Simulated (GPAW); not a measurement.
## Settings that the conductance of a C chain with one bond drawn out by 1.4 Å needs

Wanted: a convergence study of zero-bias transport through a C chain with one bond drawn out by 1.4 Å, with run times.

Main program and level: GPAW 26.7.0; GPAW LCAO, PAW setups; Landauer transmission from Green's functions with principal layers (ASE), zero bias.

## (1) Starting point

The cell holds 12 atoms: 12 C. Its edges and angles: a = 9.000 Å, b = 9.000 Å, c = 16.760 Å, α = 90.0°, β = 90.0°, γ = 90.0°. Regions: left lead, 6 atoms (6 C); right lead, 6 atoms (6 C). Vacuum lies along a and b. The structure is stacked along c, and the current runs across the ab planes.

## (2) The reference run

All settings start at ordinary values; they are then varied in turn, with meshes following the cell where its length changes.

run.py reads:

```python
import json
import numpy as np
from ase import Atoms
from ase.transport.calculators import TransportCalculator
from gpaw import GPAW, FermiDirac
from gpaw.lcao.tools import get_lcao_hamiltonian
from scipy.linalg import eigh

# The junction with lead layers at both ends, along the third cell vector
device = Atoms(
    ['C', 'C', 'C', 'C', 'C', 'C', 'C', 'C', 'C', 'C', 'C', 'C'],
    positions=[
        [4.50000, 4.50000, 0.64000],
        [4.50000, 4.50000, 1.92000],
        [4.50000, 4.50000, 3.20000],
        [4.50000, 4.50000, 4.48000],
        [4.50000, 4.50000, 5.76000],
        [4.50000, 4.50000, 7.04000],
        [4.50000, 4.50000, 9.72000],
        [4.50000, 4.50000, 11.00000],
        [4.50000, 4.50000, 12.28000],
        [4.50000, 4.50000, 13.56000],
        [4.50000, 4.50000, 14.84000],
        [4.50000, 4.50000, 16.12000]],
    cell=[[9.0, 0.0, 0.0], [0.0, 9.0, 0.0], [0.0, 0.0, 16.76]],
    pbc=True)

# One principal layer of the lead: the first 4 atoms of the device
lead = Atoms(
    ['C', 'C', 'C', 'C'],
    positions=[
        [4.50000, 4.50000, 0.64000],
        [4.50000, 4.50000, 1.92000],
        [4.50000, 4.50000, 3.20000],
        [4.50000, 4.50000, 4.48000]],
    cell=[[9.0, 0.0, 0.0], [0.0, 9.0, 0.0], [0.0, 0.0, 5.12]],
    pbc=True)

settings = dict(mode='lcao', basis='dzp', xc='LDA', h=0.2,
                occupations=FermiDirac(0.1), maxiter=250,
                mixer=dict(beta=0.1, nmaxold=8, weight=100.0),
                convergence=dict(density=0.0001))
energies = np.arange(-3, 3 + 1e-9, 0.075)
eta = 0.0001
n1, n2 = 1, 1
# k and -k transmit alike, so half of the mesh across the current serves
mesh = [(i, j) for i in range(n1) for j in range(n2) if (i, j) <= (-i % n1, -j % n2)]
weights = np.array([1 if (i, j) == (-i % n1, -j % n2) else 2 for i, j in mesh]) / (n1 * n2)

# [... helper functions left out ...]
fermi_lead = ground_state(lead, (1, 1, 22), 'lead.txt')
fermi_device = ground_state(device, (1, 1, 5), 'device.txt')
# [... loop over the mesh left out, but for ...]
        # Shift the lead onto the potential of the device's first layer
        shift = ((H[:, 0, 0] - H0[:, 0, 0]) / S0[0, 0]).real.mean()
# [...]
kT = 8.617333e-5 * 77
bias = [0.1, 0.2, 0.5, 1.0, 1.5, 2.0]
# [... integrals and printing left out ...]
```

Started as:

```
$ OMP_NUM_THREADS=1 OPENBLAS_NUM_THREADS=1 python run.py
```

The log of the run:

```text
basis functions: device 156, principal layer 52
Fermi level: lead -4.4526 eV, device -5.1275 eV; lead shifted by 0.2310 eV
largest coupling past the next layer 1.02e-04 eV, largest misfit of the first layer 0.146 eV
  E-E_F (eV)   T (one spin)  [channel counts left out]
    -3.000    3.7621e-03
    -2.925    4.1015e-03
    -2.850    4.4616e-03
    -2.775    4.8437e-03
    -2.700    5.2493e-03
    -2.625    5.6801e-03
    -2.550    6.1377e-03
    -2.475    6.6241e-03
    -2.400    7.1415e-03
    -2.325    7.6918e-03
    -2.250    8.2775e-03
    -2.175    8.9008e-03
    -2.100    9.5640e-03
    -2.025    1.0270e-02
    -1.950    1.1020e-02
    -1.875    1.1817e-02
[...]
2.475    6.0456e-02
     2.550    6.1329e-02
     2.625    6.2258e-02
     2.700    6.3243e-02
     2.775    6.4285e-02
     2.850    6.5385e-02
     2.925    6.6544e-02
     3.000    6.7761e-02
conductance at 77 K: 0.042828 G0 a cell; thermopower -0.6254 uV/K
current from the zero-bias T(E) at 0.1 V: 0.33176 uA
current from the zero-bias T(E) at 0.2 V: 0.6633 uA
current from the zero-bias T(E) at 0.5 V: 1.6541 uA
current from the zero-bias T(E) at 1.0 V: 3.2795 uA
current from the zero-bias T(E) at 1.5 V: 4.8533 uA
current from the zero-bias T(E) at 2.0 V: 6.3623 uA
```

Elapsed: 11 s, on 1 thread of AMD EPYC 9R45, shared host; peak memory 0.55 GiB.

This step gave:

```yaml
conductance: 0.04283 G₀
largest_coupling_past_the_next_principal_layer: 1.02e-4 eV
largest_misfit_of_the_first_principal_layer: 0.1464 eV
shift_that_aligns_the_lead: 0.2310 eV
basis_functions_of_the_junction: 156
basis_functions_of_a_principal_layer: 52
transmission_at_the_fermi_level_one_spin: 0.04283
```

One spin. Table of transmission, zone mean by energy, zero at the Fermi level:

```
energy (eV)  transmission, zone mean
    -3.0000                  0.00376
    -2.7750                  0.00484
    -2.4750                  0.00662
    -2.2500                  0.00828
    -2.0250                   0.0103
    -1.7250                   0.0136
    -1.5000                   0.0166
    -1.2750                   0.0200
    -0.9750                   0.0253
    -0.7500                   0.0296
    -0.5250                   0.0339
    -0.2250                   0.0393
     0.0000                   0.0428
     0.2250                   0.0457
     0.5250                   0.0486
     0.7500                   0.0501
     0.9750                   0.0512
     1.2750                   0.0524
     1.5000                   0.0533
     1.7250                   0.0544
     2.0250                   0.0563
     2.2500                   0.0582
     2.4750                   0.0605
     2.7750                   0.0643
     3.0000                   0.0678
```

Not self-consistent under bias; the bias window is split evenly. Current through one cell, from the zero-bias transmission against bias:

```
bias (V)  current through one cell, from the zero-bias transmission (μA)
   0.100                                                           0.332
   0.200                                                           0.663
   0.500                                                            1.65
   1.000                                                            3.28
   1.500                                                            4.85
   2.000                                                            6.36
```

Couplings past the next layer reach 1.0e-4 eV, small enough to drop; the matrix elements of the cell's first layer differ from the bulk lead's by up to 0.15 eV. That layer keeps its own values in the calculation, and only beyond it is the lead taken as perfect. The Fermi levels of lead and junction count from different zeros of potential, one for each periodic cell; with both set to zero, the small remaining shift is what aligns them. By hand: G = 0.04283 × 77.48 μS = 3.32 μS, a resistance of 301 kΩ; at 0.1 V a linear junction would pass 0.332 μA, and the integral over the bias window gives 0.332 μA.

## (3) Varying the lead periods between scatterer and principal layer, 8 atoms: buffer = 0

Lead periods next to the scatterer let its potential die away before the semi-infinite lead is joined.

System of this step: C chain with one bond drawn out by 1.4 Å. The cell holds 8 atoms: 8 C. Its edges and angles: a = 9.000 Å, b = 9.000 Å, c = 11.640 Å, α = 90.0°, β = 90.0°, γ = 90.0°. Regions: left lead, 4 atoms (4 C); right lead, 4 atoms (4 C). Vacuum lies along a and b. The structure is stacked along c, and the current runs across the ab planes.

Changes to run.py since step 2:

```diff
@@ -10,3 +10,3 @@
 device = Atoms(
-    ['C', 'C', 'C', 'C', 'C', 'C', 'C', 'C', 'C', 'C', 'C', 'C'],
+    ['C', 'C', 'C', 'C', 'C', 'C', 'C', 'C'],
     positions=[
@@ -16,11 +16,7 @@
         [4.50000, 4.50000, 4.48000],
-        [4.50000, 4.50000, 5.76000],
-        [4.50000, 4.50000, 7.04000],
+        [4.50000, 4.50000, 7.16000],
+        [4.50000, 4.50000, 8.44000],
         [4.50000, 4.50000, 9.72000],
-        [4.50000, 4.50000, 11.00000],
-        [4.50000, 4.50000, 12.28000],
-        [4.50000, 4.50000, 13.56000],
-        [4.50000, 4.50000, 14.84000],
-        [4.50000, 4.50000, 16.12000]],
-    cell=[[9.0, 0.0, 0.0], [0.0, 9.0, 0.0], [0.0, 0.0, 16.76]],
+        [4.50000, 4.50000, 11.00000]],
+    cell=[[9.0, 0.0, 0.0], [0.0, 9.0, 0.0], [0.0, 0.0, 11.64]],
     pbc=True)
@@ -51,3 +47,3 @@
 fermi_lead = ground_state(lead, (1, 1, 22), 'lead.txt')
-fermi_device = ground_state(device, (1, 1, 5), 'device.txt')
+fermi_device = ground_state(device, (1, 1, 7), 'device.txt')
 # [... loop over the mesh left out, but for ...]
```

The log of the run:

```text
basis functions: device 104, principal layer 52
Fermi level: lead -4.4526 eV, device -5.4418 eV; lead shifted by 0.4355 eV
largest coupling past the next layer 1.02e-04 eV, largest misfit of the first layer 8.476 eV
  E-E_F (eV)   T (one spin)  [channel counts left out]
    -3.000    3.5448e-03
    -2.925    3.9007e-03
    -2.850    4.2821e-03
    -2.775    4.6901e-03
    -2.700    5.1259e-03
    -2.625    5.5904e-03
    -2.550    6.0846e-03
    -2.475    6.6094e-03
    -2.400    7.1657e-03
    -2.325    7.7542e-03
    -2.250    8.3756e-03
    -2.175    9.0303e-03
    -2.100    9.7188e-03
    -2.025    1.0441e-02
    -1.950    1.1198e-02
    -1.875    1.1988e-02
[...]
2.475    6.5563e-02
     2.550    6.6377e-02
     2.625    6.7210e-02
     2.700    6.8063e-02
     2.775    6.8938e-02
     2.850    6.9836e-02
     2.925    7.0760e-02
     3.000    7.1709e-02
conductance at 77 K: 0.038462 G0 a cell; thermopower -0.6977 uV/K
current from the zero-bias T(E) at 0.1 V: 0.29798 uA
current from the zero-bias T(E) at 0.2 V: 0.5959 uA
current from the zero-bias T(E) at 0.5 V: 1.4887 uA
current from the zero-bias T(E) at 1.0 V: 2.9699 uA
current from the zero-bias T(E) at 1.5 V: 4.4373 uA
current from the zero-bias T(E) at 2.0 V: 5.8865 uA
```

Run time: 9 s. Hardware: 1 thread; peak memory 0.43 GiB.

This step gave:

```
conductance                                 : 0.03846 G₀
largest misfit of the first principal layer : 8.476 eV
shift that aligns the lead                  : 0.4355 eV
basis functions of the junction             : 104
transmission at the Fermi level (one spin)  : 0.03846
```

One spin. Table of transmission, zone mean by energy, zero at the Fermi level:

```
energy (eV)  transmission, zone mean
      -3.00                  0.00354
      -2.77                  0.00469
      -2.55                  0.00608
      -2.40                  0.00717
      -2.17                  0.00903
      -1.95                   0.0112
      -1.73                   0.0137
      -1.57                   0.0155
      -1.35                   0.0184
      -1.12                   0.0216
      -0.90                   0.0249
      -0.75                   0.0272
      -0.53                   0.0306
      -0.30                   0.0341
      -0.07                   0.0374
       0.00                   0.0385
       0.07                   0.0395
       0.30                   0.0426
       0.53                   0.0455
       0.75                   0.0481
       0.90                   0.0498
       1.12                   0.0522
       1.35                   0.0545
       1.57                   0.0567
       1.73                   0.0581
       1.95                   0.0603
       2.17                   0.0625
       2.40                   0.0648
       2.55                   0.0664
       2.77                   0.0689
       3.00                   0.0717
```

Not self-consistent under bias; the bias window is split evenly. The current through one cell, from the zero-bias transmission by bias:

```
bias (V)  current through one cell, from the zero-bias transmission (μA)
   0.100                                                           0.298
   0.200                                                           0.596
   0.500                                                            1.49
   1.000                                                            2.97
   1.500                                                            4.44
   2.000                                                            5.89
```

The conductance, 0.0385 G₀, lies 10 % below that of the base run. Couplings past the next layer reach 1.0e-4 eV, small enough to drop; the matrix elements of the cell's first layer differ from the bulk lead's by up to 8.5 eV. That layer keeps its own values in the calculation, and only beyond it is the lead taken as perfect.

## (4) Varying the lead periods between scatterer and principal layer, 10 atoms: buffer = 1

System of this step: C chain with one bond drawn out by 1.4 Å. The cell holds 10 atoms: 10 C. Its edges and angles: a = 9.000 Å, b = 9.000 Å, c = 14.200 Å, α = 90.0°, β = 90.0°, γ = 90.0°. Regions: left lead, 5 atoms (5 C); right lead, 5 atoms (5 C). Vacuum lies along a and b. The structure is stacked along c, and the current runs across the ab planes.

Changes to run.py since step 3:

```diff
@@ -10,3 +10,3 @@
 device = Atoms(
-    ['C', 'C', 'C', 'C', 'C', 'C', 'C', 'C'],
+    ['C', 'C', 'C', 'C', 'C', 'C', 'C', 'C', 'C', 'C'],
     positions=[
@@ -16,7 +16,9 @@
         [4.50000, 4.50000, 4.48000],
-        [4.50000, 4.50000, 7.16000],
+        [4.50000, 4.50000, 5.76000],
         [4.50000, 4.50000, 8.44000],
         [4.50000, 4.50000, 9.72000],
-        [4.50000, 4.50000, 11.00000]],
-    cell=[[9.0, 0.0, 0.0], [0.0, 9.0, 0.0], [0.0, 0.0, 11.64]],
+        [4.50000, 4.50000, 11.00000],
+        [4.50000, 4.50000, 12.28000],
+        [4.50000, 4.50000, 13.56000]],
+    cell=[[9.0, 0.0, 0.0], [0.0, 9.0, 0.0], [0.0, 0.0, 14.2]],
     pbc=True)
@@ -47,3 +49,3 @@
 fermi_lead = ground_state(lead, (1, 1, 22), 'lead.txt')
-fermi_device = ground_state(device, (1, 1, 7), 'device.txt')
+fermi_device = ground_state(device, (1, 1, 5), 'device.txt')
 # [... loop over the mesh left out, but for ...]
```

The log of the run:

```text
basis functions: device 130, principal layer 52
Fermi level: lead -4.4526 eV, device -5.2569 eV; lead shifted by 0.2780 eV
largest coupling past the next layer 1.02e-04 eV, largest misfit of the first layer 0.652 eV
  E-E_F (eV)   T (one spin)  [channel counts left out]
    -3.000    3.6384e-03
    -2.925    3.9698e-03
    -2.850    4.3243e-03
    -2.775    4.7037e-03
    -2.700    5.1100e-03
    -2.625    5.5450e-03
    -2.550    6.0109e-03
    -2.475    6.5096e-03
    -2.400    7.0431e-03
    -2.325    7.6136e-03
    -2.250    8.2228e-03
    -2.175    8.8726e-03
    -2.100    9.5647e-03
    -2.025    1.0300e-02
    -1.950    1.1081e-02
    -1.875    1.1908e-02
[...]
2.475    6.3282e-02
     2.550    6.4113e-02
     2.625    6.4975e-02
     2.700    6.5870e-02
     2.775    6.6799e-02
     2.850    6.7762e-02
     2.925    6.8760e-02
     3.000    6.9795e-02
conductance at 77 K: 0.040725 G0 a cell; thermopower -0.6214 uV/K
current from the zero-bias T(E) at 0.1 V: 0.3155 uA
current from the zero-bias T(E) at 0.2 V: 0.63086 uA
current from the zero-bias T(E) at 0.5 V: 1.5747 uA
current from the zero-bias T(E) at 1.0 V: 3.1322 uA
current from the zero-bias T(E) at 1.5 V: 4.6583 uA
current from the zero-bias T(E) at 2.0 V: 6.1437 uA
```

The job ended after 10 s (1 thread; peak memory 0.49 GiB).

Numbers from this step:

| Property | Result |
| --- | --- |
| conductance | 0.04073 G₀ |
| largest misfit of the first principal layer | 0.6518 eV |
| shift that aligns the lead | 0.2780 eV |
| basis functions of the junction | 130 |
| transmission at the Fermi level (one spin) | 0.04073 |

One spin. Table of transmission, zone mean by energy, zero at the Fermi level:

```
energy (eV)  transmission, zone mean
      -3.00                  0.00364
      -2.85                  0.00432
      -2.70                  0.00511
      -2.55                  0.00601
      -2.33                  0.00761
      -2.17                  0.00887
      -2.02                   0.0103
      -1.88                   0.0119
      -1.73                   0.0137
      -1.57                   0.0157
      -1.35                   0.0190
      -1.20                   0.0213
      -1.05                   0.0238
      -0.90                   0.0264
      -0.75                   0.0289
      -0.60                   0.0315
      -0.38                   0.0352
      -0.23                   0.0375
      -0.07                   0.0397
       0.00                   0.0407
       0.07                   0.0417
       0.23                   0.0436
       0.38                   0.0453
       0.60                   0.0475
       0.75                   0.0489
       0.90                   0.0501
       1.05                   0.0513
       1.20                   0.0524
       1.35                   0.0535
       1.57                   0.0552
       1.73                   0.0564
       1.88                   0.0576
       2.02                   0.0589
       2.17                   0.0602
       2.33                   0.0617
       2.55                   0.0641
       2.70                   0.0659
       2.85                   0.0678
       3.00                   0.0698
```

Not self-consistent under bias; the bias window is split evenly. Table of current through one cell, from the zero-bias transmission by bias:

```
bias (V)  current through one cell, from the zero-bias transmission (μA)
   0.100                                                           0.315
   0.200                                                           0.631
   0.500                                                            1.57
   1.000                                                            3.13
   1.500                                                            4.66
   2.000                                                            6.14
```

The conductance, 0.0407 G₀, lies 4.9 % below that of the base run. Couplings past the next layer reach 1.0e-4 eV, small enough to drop; the matrix elements of the cell's first layer differ from the bulk lead's by up to 0.65 eV. That layer keeps its own values in the calculation, and only beyond it is the lead taken as perfect.

## (5) Lead periods between scatterer and principal layer, 16 atoms: buffer = 4

System of this step: C chain with one bond drawn out by 1.4 Å. The cell holds 16 atoms: 16 C. Its edges and angles: a = 9.000 Å, b = 9.000 Å, c = 21.880 Å, α = 90.0°, β = 90.0°, γ = 90.0°. Regions: left lead, 8 atoms (8 C); right lead, 8 atoms (8 C). Vacuum lies along a and b. The structure is stacked along c, and the current runs across the ab planes.

Changes to run.py since step 4:

```diff
@@ -10,3 +10,3 @@
 device = Atoms(
-    ['C', 'C', 'C', 'C', 'C', 'C', 'C', 'C', 'C', 'C'],
+    ['C', 'C', 'C', 'C', 'C', 'C', 'C', 'C', 'C', 'C', 'C', 'C', 'C', 'C', 'C', 'C'],
     positions=[
@@ -17,8 +17,14 @@
         [4.50000, 4.50000, 5.76000],
-        [4.50000, 4.50000, 8.44000],
-        [4.50000, 4.50000, 9.72000],
-        [4.50000, 4.50000, 11.00000],
+        [4.50000, 4.50000, 7.04000],
+        [4.50000, 4.50000, 8.32000],
+        [4.50000, 4.50000, 9.60000],
         [4.50000, 4.50000, 12.28000],
-        [4.50000, 4.50000, 13.56000]],
-    cell=[[9.0, 0.0, 0.0], [0.0, 9.0, 0.0], [0.0, 0.0, 14.2]],
+        [4.50000, 4.50000, 13.56000],
+        [4.50000, 4.50000, 14.84000],
+        [4.50000, 4.50000, 16.12000],
+        [4.50000, 4.50000, 17.40000],
+        [4.50000, 4.50000, 18.68000],
+        [4.50000, 4.50000, 19.96000],
+        [4.50000, 4.50000, 21.24000]],
+    cell=[[9.0, 0.0, 0.0], [0.0, 9.0, 0.0], [0.0, 0.0, 21.88]],
     pbc=True)
@@ -49,3 +55,3 @@
 fermi_lead = ground_state(lead, (1, 1, 22), 'lead.txt')
-fermi_device = ground_state(device, (1, 1, 5), 'device.txt')
+fermi_device = ground_state(device, (1, 1, 4), 'device.txt')
 # [... loop over the mesh left out, but for ...]
```

The log of the run:

```text
basis functions: device 208, principal layer 52
Fermi level: lead -4.4526 eV, device -4.9598 eV; lead shifted by 0.1443 eV
largest coupling past the next layer 1.02e-04 eV, largest misfit of the first layer 0.049 eV
  E-E_F (eV)   T (one spin)  [channel counts left out]
    -3.000    3.8811e-03
    -2.925    4.2373e-03
    -2.850    4.6134e-03
[...]
2.925    6.7385e-02
     3.000    6.8928e-02
conductance at 77 K: 0.045915 G0 a cell; thermopower -0.5634 uV/K
current from the zero-bias T(E) at 0.1 V: 0.35562 uA
current from the zero-bias T(E) at 0.2 V: 0.71078 uA
current from the zero-bias T(E) at 0.5 V: 1.7685 uA
current from the zero-bias T(E) at 1.0 V: 3.4813 uA
current from the zero-bias T(E) at 1.5 V: 5.0988 uA
current from the zero-bias T(E) at 2.0 V: 6.6062 uA
```

It took 15 s on 1 thread; peak memory 0.66 GiB.

The conductance, 0.0459 G₀, lies 7.2 % above that of the base run. Couplings past the next layer reach 1.0e-4 eV, small enough to drop; the matrix elements of the cell's first layer differ from the bulk lead's by up to 0.049 eV. That layer keeps its own values in the calculation, and only beyond it is the lead taken as perfect.

(Continued in part 2 of 4.)

[Logs are printed without paths, hosts, clocks, repeated set-up lines and the standing remarks that a program may print on its own settings, such as how far it seeks lower states.]

[Hosts, paths, dates, database ids (printed as entryN), source tags and the programs' standing remarks are cut or masked in the printed files.]
